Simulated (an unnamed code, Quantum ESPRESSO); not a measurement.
# ScBe3 (Pm-3m): zone-centre phonons, part 2 of 3

Wanted: the vibrations of ScBe3 (Pm-3m) at Γ, by two programs.

Quantum ESPRESSO 7.5; DFT LDA, scalar-relativistic, plane waves, GBRV ultrasoft pseudopotentials.

So far. Step 2 (A first look): No gap opens on this mesh, so smearing is kept; the start stands at 3.2 GPa. Step 4 (Ground state): The cell stands at -0.047 GPa, close enough for phonons. The relaxed cell has a = 3.646 Å (conventional setting).

The structure was built from a prototype and need not be the compound's stable phase.

**5. Zone-centre response**

At q = 0 one unit cell holds all displacements; symmetry groups them into irreducible representations that are solved one by one. With smeared occupations no response to a homogeneous field can be asked.

ph.in reads:

```
phonons
&inputph
   prefix = 'x'
   outdir = './tmp'
   fildyn = 'g.dyn'
   tr2_ph = 1.0d-18
   alpha_mix(1) = 0.4
   nmix_ph = 8
/
0.000000000000 0.000000000000 0.000000000000
```

Started as:

```bash
> OMP_NUM_THREADS=1 mpirun -n 4 ph.x -nk 4 -in ph.in > ph.out
```

The program printed:

```text
[banners, grids, parts of the stress and lines that vanish by symmetry left out]
[banner, memory and clock lines left out]
Program PHONON v.7.5

     ./tmp/x.save/

     IMPORTANT: XC functional enforced from input :
     Exchange-correlation= PZ
                           (   1   1   0   0   0   0   0)
     Any further DFT definition will be discarded
     Please, verify this is what you really want

     G-vector sticks info

     Reading collected, re-writing distributed wavefunctions in ./tmp/

     Number and degeneracy of irreps per q-point
       N         xq(1)         xq(2)         xq(3)   N irreps
       1   0.000000000   0.000000000   0.000000000       4
        3   3   3   3

     Calculation of q =    0.0000000   0.0000000   0.0000000

     phonons

     bravais-lattice index     =            1
     lattice parameter (alat)  =       6.8898  a.u.
     unit-cell volume          =     327.0562 (a.u.)^3
     number of atoms/cell      =            4
     number of atomic types    =            2
     kinetic-energy cut-off    =      45.0000  Ry
     charge density cut-off    =     270.0000  Ry
     convergence threshold     =      1.0E-18
     beta                      =       0.4000
     number of iterations used =            8
     Exchange-correlation= PZ
                           (   1   1   0   0   0   0   0)

     celldm(1)=    6.88981  celldm(2)=    0.00000  celldm(3)=    0.00000
     celldm(4)=    0.00000  celldm(5)=    0.00000  celldm(6)=    0.00000

     crystal axes: (cart. coord. in units of alat)
               a(1) = (  1.0000  0.0000  0.0000 )
               a(2) = (  0.0000  1.0000  0.0000 )
               a(3) = (  0.0000  0.0000  1.0000 )

     reciprocal axes: (cart. coord. in units 2 pi/alat)
               b(1) = (  1.0000  0.0000  0.0000 )
               b(2) = (  0.0000  1.0000  0.0000 )
               b(3) = (  0.0000  0.0000  1.0000 )

     Atoms inside the unit cell:

     Cartesian axes

     site n.  atom      mass           positions (alat units)
        1  Sc     44.9559   tau(    1) = (    0.00000    0.00000    0.00000  )
        2  Be      9.0122   tau(    2) = (    0.00000    0.50000    0.50000  )
        3  Be      9.0122   tau(    3) = (    0.50000    0.00000    0.50000  )
        4  Be      9.0122   tau(    4) = (    0.50000    0.50000    0.00000  )

     Computing dynamical matrix for
                    q = (   0.0000000   0.0000000   0.0000000 )

     49 Sym.Ops. (with q -> -q+G )

     G cutoff =  324.6527  (  24405 G-vectors)     FFT grid: ( 40, 40, 40)
     G cutoff =  216.4351  (  13301 G-vectors)  smooth grid: ( 30, 30, 30)

     number of k points=    56  Marzari-Vanderbilt smearing, width (Ry)=  0.0200
                       cart. coord. in units 2pi/alat
        k(    1) = (   0.0000000   0.0000000   0.0000000), wk =   0.0020000
        k(    2) = (   0.0000000   0.0000000   0.1000000), wk =   0.0120000
        k(    3) = (   0.0000000   0.0000000   0.2000000), wk =   0.0120000
        [... further k-points left out ...]

     PseudoPot. # 1 for Sc read from file:
     ./pseudo/Sc.upf
     Pseudo is Ultrasoft + core correction, Zval = 11.0
     Using radial grid of  849 points,  6 beta functions with:
                l(1) =   0
                l(2) =   0
                l(3) =   1
                l(4) =   1
                l(5) =   2
                l(6) =   2
     Q(r) pseudized with  6 coefficients,  rinner =    1.200   1.200   1.200
                                                       1.200   1.200

     PseudoPot. # 2 for Be read from file:
     ./pseudo/Be.upf
     Pseudo is Ultrasoft, Zval =  4.0
     Using radial grid of  769 points,  6 beta functions with:
                l(1) =   0
                l(2) =   0
                l(3) =   0
                l(4) =   1
                l(5) =   1
                l(6) =   2
     Q(r) pseudized with 10 coefficients,  rinner =    1.000   1.000   1.000
                                                       1.000   1.000

     Mode symmetry, O_h (m-3m)  point group:

     Atomic displacements:
     There are    4 irreducible representations

     Representation     1      3 modes -  To be done

     Representation     2      3 modes -  To be done

     Representation     3      3 modes -  To be done

     Representation     4      3 modes -  To be done

     Alpha used in Ewald sum =   2.6000

     Representation #   1 modes #   1   2   3

     Self-consistent Calculation
      iter #   1   av.it.:   8.4
      thresh= 1.000E-02 alpha_mix =  0.400 |ddv_scf|^2 =  5.978E-07
      iter #   2   av.it.:  15.0
      thresh= 7.732E-05 alpha_mix =  0.400 |ddv_scf|^2 =  2.074E-08
      iter #   3   av.it.:  15.4
      thresh= 1.440E-05 alpha_mix =  0.400 |ddv_scf|^2 =  3.818E-09
      iter #   4   av.it.:  15.9
      thresh= 6.179E-06 alpha_mix =  0.400 |ddv_scf|^2 =  8.293E-11
      iter #   5   av.it.:  16.7
      thresh= 9.106E-07 alpha_mix =  0.400 |ddv_scf|^2 =  1.129E-12
      iter #   6   av.it.:  16.2
      thresh= 1.063E-07 alpha_mix =  0.400 |ddv_scf|^2 =  6.330E-14
      iter #   7   av.it.:  16.5
      thresh= 2.516E-08 alpha_mix =  0.400 |ddv_scf|^2 =  1.794E-15
      iter #   8   av.it.:  16.9
      thresh= 4.236E-09 alpha_mix =  0.400 |ddv_scf|^2 =  1.471E-17
      iter #   9   av.it.:  16.4
      thresh= 3.836E-10 alpha_mix =  0.400 |ddv_scf|^2 =  2.187E-18
      iter #  10   av.it.:  16.9
      thresh= 1.479E-10 alpha_mix =  0.400 |ddv_scf|^2 =  6.247E-21

     End of self-consistent calculation

     Convergence has been achieved

     Representation #   2 modes #   4   5   6

     Self-consistent Calculation
      iter #   1   av.it.:   6.9
      thresh= 1.000E-02 alpha_mix =  0.400 |ddv_scf|^2 =  1.910E-07
      iter #   2   av.it.:  14.4
      thresh= 4.371E-05 alpha_mix =  0.400 |ddv_scf|^2 =  2.525E-08
      iter #   3   av.it.:  14.6
      thresh= 1.589E-05 alpha_mix =  0.400 |ddv_scf|^2 =  3.163E-09
      iter #   4   av.it.:  15.2
      thresh= 5.624E-06 alpha_mix =  0.400 |ddv_scf|^2 =  8.036E-11
[...]
End of self-consistent calculation

     Convergence has been achieved

     Representation #   3 modes #   7   8   9

     Self-consistent Calculation
[...]
End of self-consistent calculation

     Convergence has been achieved

     Representation #   4 modes #  10  11  12

     Self-consistent Calculation
[...]
iter #   2   av.it.:  14.5
      thresh= 3.683E-05 alpha_mix =  0.400 |ddv_scf|^2 =  2.817E-08
      iter #   3   av.it.:  15.4
      thresh= 1.678E-05 alpha_mix =  0.400 |ddv_scf|^2 =  6.337E-10
      iter #   4   av.it.:  15.9
      thresh= 2.517E-06 alpha_mix =  0.400 |ddv_scf|^2 =  2.930E-13
      iter #   5   av.it.:  15.3
      thresh= 5.413E-08 alpha_mix =  0.400 |ddv_scf|^2 =  9.330E-14
      iter #   6   av.it.:  15.7
      thresh= 3.055E-08 alpha_mix =  0.400 |ddv_scf|^2 =  1.305E-16
      iter #   7   av.it.:  16.5
      thresh= 1.142E-09 alpha_mix =  0.400 |ddv_scf|^2 =  4.174E-18
      iter #   8   av.it.:  16.5
      thresh= 2.043E-10 alpha_mix =  0.400 |ddv_scf|^2 =  7.401E-20

     End of self-consistent calculation

     Convergence has been achieved

     Number of q in the star =    1
     List of q in the star:
          1   0.000000000   0.000000000   0.000000000

     Diagonalizing the dynamical matrix

     q = (    0.000000000   0.000000000   0.000000000 )

 **************************************************************************
     freq (    1) =      -0.843966 [THz] =     -28.151679 [cm-1]
     freq (    2) =      -0.843966 [THz] =     -28.151679 [cm-1]
     freq (    3) =      -0.843966 [THz] =     -28.151679 [cm-1]
     freq (    4) =      -0.303942 [THz] =     -10.138407 [cm-1]
     freq (    5) =      -0.303942 [THz] =     -10.138407 [cm-1]
     freq (    6) =      -0.303942 [THz] =     -10.138407 [cm-1]
     freq (    7) =      12.803935 [THz] =     427.093316 [cm-1]
     freq (    8) =      12.803935 [THz] =     427.093316 [cm-1]
     freq (    9) =      12.803935 [THz] =     427.093316 [cm-1]
     freq (   10) =      13.663614 [THz] =     455.769103 [cm-1]
     freq (   11) =      13.663614 [THz] =     455.769103 [cm-1]
     freq (   12) =      13.663614 [THz] =     455.769103 [cm-1]
 **************************************************************************

     Mode symmetry, O_h (m-3m)  point group:

     freq (   1-   3) =        -28.2  [cm-1]   --> T_1u G_15  G_4- I
     freq (   4-   6) =        -10.1  [cm-1]   --> T_1u G_15  G_4- I
     freq (   7-   9) =        427.1  [cm-1]   --> T_2u G_25  G_5-
     freq (  10-  12) =        455.8  [cm-1]   --> T_1u G_15  G_4- I
```

Numbers from this step:

- largest acoustic frequency at the zone centre before the sum rule: -10.14 cm⁻¹
- highest optical zone-centre mode (no LO-TO term): 455.8 cm⁻¹
- lowest optical zone-centre mode: -28.15 cm⁻¹

The acoustic modes at Γ come out as far as 10.1 cm⁻¹ from zero, where they should vanish, a sizeable error of basis and grid. The lowest optical mode is imaginary, 28i cm⁻¹, an instability at this level and on this k mesh.

**6. Zone-centre analysis**

A rigid shift of the crystal must cost nothing, but grids and finite bases break this; the acoustic sum rule is imposed before the matrix is diagonalised again.

dynmat.in reads:

```
&input
   fildyn = 'g.dyn'
   asr = 'simple'
   fileig = 'dynmat.eig'
/
```

Started as:

```bash
> dynmat.x -in dynmat.in > dynmat.out
```

The program printed:

```text
[banner, memory and clock lines left out]
Program DYNMAT v.7.5

     Reading Dynamical Matrix from file g.dyn
     ...Force constants read
     ...epsilon and Z* not read (not found on file)
     A direction for q was not specified:TO-LO splitting will be absent

     Polarizability (A^3 units)
     multiply by 1.000000 for Clausius-Mossotti correction
         0.000000    0.000000    0.000000
         0.000000    0.000000    0.000000
         0.000000    0.000000    0.000000

     IR activities are in (D/A)^2/amu units

# mode   [cm-1]    [THz]      IR
    1    -25.28   -0.7580    0.0000
    2    -25.28   -0.7580    0.0000
    3    -25.28   -0.7580    0.0000
    4     -0.00   -0.0000    0.0000
    5      0.00    0.0000    0.0000
    6      0.00    0.0000    0.0000
    7    427.29   12.8099    0.0000
    8    427.29   12.8099    0.0000
    9    427.29   12.8099    0.0000
   10    455.92   13.6681    0.0000
   11    455.92   13.6681    0.0000
   12    455.92   13.6681    0.0000

[end of the log left out, with the tail of the file of modes that dynmat.x writes under the same name]
```

This step gave:

```
highest optical zone-centre mode (no LO-TO term) : 455.9 cm⁻¹
lowest optical zone-centre mode                  : -25.28 cm⁻¹
```

Unit eigenvectors of the mass-weighted matrix after the sum rule; no LO-TO term. The modes at Γ (shares of kinetic energy by element, %) (negative means imaginary):

```
mode  frequency (cm⁻¹)  Sc %  Be %
   1             -25.3     4    96
   2             -25.3     4    96
   3             -25.3     4    96
   4               0.0    62    38
   5               0.0    62    38
   6               0.0    62    38
   7             427.3     0   100
   8             427.3     0   100
   9             427.3     0   100
  10             455.9    34    66
  11             455.9    34    66
  12             455.9    34    66
```

Displacements in mode 3 (-25.3 cm⁻¹), the largest set to 1:
```
Sc1  0.00 -0.10  0.01
Be2 -0.01 -0.26  0.03
Be3  0.00  1.00  0.03
Be4  0.00 -0.26 -0.12
```

Displacements in mode 11 (455.9 cm⁻¹), the largest set to 1:
```
Sc1 -0.01  0.46 -0.20
Be2  0.01 -1.00  0.43
Be3  0.02 -0.29  0.43
Be4  0.02 -1.00  0.13
```

The rule also moves an optical mode by 2.9 cm⁻¹.

**7. Sum rules set otherwise (asr crystal)**

The rule can be imposed in more than one way; the choices should agree where the raw error is small.

dynmat.in reads:

```
&input
   fildyn = 'g.dyn'
   asr = 'crystal'
   fileig = 'dynmat.eig'
/
```

Started as:

```bash
> dynmat.x -in dynmat.in > dynmat.out
```

The program printed:

```text
[banner, memory and clock lines left out]
Program DYNMAT v.7.5

     Reading Dynamical Matrix from file g.dyn
     ...Force constants read
     ...epsilon and Z* not read (not found on file)
     Acoustic Sum Rule: || Z*(ASR) - Z*(orig)|| =    0.000000E+00
     Acoustic Sum Rule: ||dyn(ASR) - dyn(orig)||=    2.694771E-04
     A direction for q was not specified:TO-LO splitting will be absent

     Polarizability (A^3 units)
     multiply by 1.000000 for Clausius-Mossotti correction
         0.000000    0.000000    0.000000
         0.000000    0.000000    0.000000
         0.000000    0.000000    0.000000

     IR activities are in (D/A)^2/amu units

# mode   [cm-1]    [THz]      IR
    1    -28.16   -0.8443    0.0000
    2    -28.16   -0.8443    0.0000
    3    -28.16   -0.8443    0.0000
    4     -0.00   -0.0000    0.0000
    5     -0.00   -0.0000    0.0000
    6      0.00    0.0000    0.0000
    7    427.09   12.8039    0.0000
    8    427.09   12.8039    0.0000
    9    427.09   12.8039    0.0000
   10    455.78   13.6641    0.0000
   11    455.78   13.6641    0.0000
   12    455.78   13.6641    0.0000

   )
[end of the log left out, with the tail of the file of modes that dynmat.x writes under the same name]
```

This step gave:

* highest optical zone-centre mode (no LO-TO term): 455.8 cm⁻¹
* lowest optical zone-centre mode: -28.16 cm⁻¹

Zone-centre frequencies as printed; negative means imaginary. Modes:

```
mode  frequency (cm⁻¹)
   1            -28.16
   2            -28.16
   3            -28.16
   4                 0
   5                 0
   6                 0
   7             427.1
   8             427.1
   9             427.1
  10             455.8
  11             455.8
  12             455.8
```

Against the first rule no mode moves by more than 2.9 cm⁻¹.

**8. Sum rules set otherwise (asr no)**

Without the rule the raw error of the acoustic modes shows.

dynmat.in reads:

```
&input
   fildyn = 'g.dyn'
   asr = 'no'
   fileig = 'dynmat.eig'
/
```

Started as:

```bash
> dynmat.x -in dynmat.in > dynmat.out
```

The program printed:

```text
[banner, memory and clock lines left out]
Program DYNMAT v.7.5

     Reading Dynamical Matrix from file g.dyn
     ...Force constants read
     ...epsilon and Z* not read (not found on file)
     A direction for q was not specified:TO-LO splitting will be absent

     Polarizability (A^3 units)
     multiply by 1.000000 for Clausius-Mossotti correction
         0.000000    0.000000    0.000000
         0.000000    0.000000    0.000000
         0.000000    0.000000    0.000000

     IR activities are in (D/A)^2/amu units

# mode   [cm-1]    [THz]      IR
    1    -28.15   -0.8440    0.0000
    2    -28.15   -0.8440    0.0000
    3    -28.15   -0.8440    0.0000
    4    -10.14   -0.3040    0.0000
    5    -10.14   -0.3040    0.0000
    6    -10.14   -0.3040    0.0000
    7    427.09   12.8039    0.0000
    8    427.09   12.8039    0.0000
    9    427.09   12.8039    0.0000
   10    455.77   13.6636    0.0000
   11    455.77   13.6636    0.0000
   12    455.77   13.6636    0.0000

[end of the log left out, with the tail of the file of modes that dynmat.x writes under the same name]
```

Read from the output:

| Item | Value |
| --- | --- |
| lowest optical zone-centre mode | -28.15 cm⁻¹ |

Zone-centre frequencies as printed; negative means imaginary. Modes:

```
mode  frequency (cm⁻¹)
   1            -28.15
   2            -28.15
   3            -28.15
   4            -10.14
   5            -10.14
   6            -10.14
   7             427.1
   8             427.1
   9             427.1
  10             455.8
  11             455.8
  12             455.8
```

Against the first rule no mode moves by more than 10.2 cm⁻¹.

(Part 2 of 3 ends here.)

[Host names and launcher messages were left out of these logs when they were recorded.]

[Logs are printed without paths, hosts, clocks, repeated set-up lines and the standing remarks that a program may print on its own settings, such as how far it seeks lower states.]

[Hosts, paths, dates, database ids (printed as entryN), source tags and the programs' standing remarks are cut or masked in the printed files.]
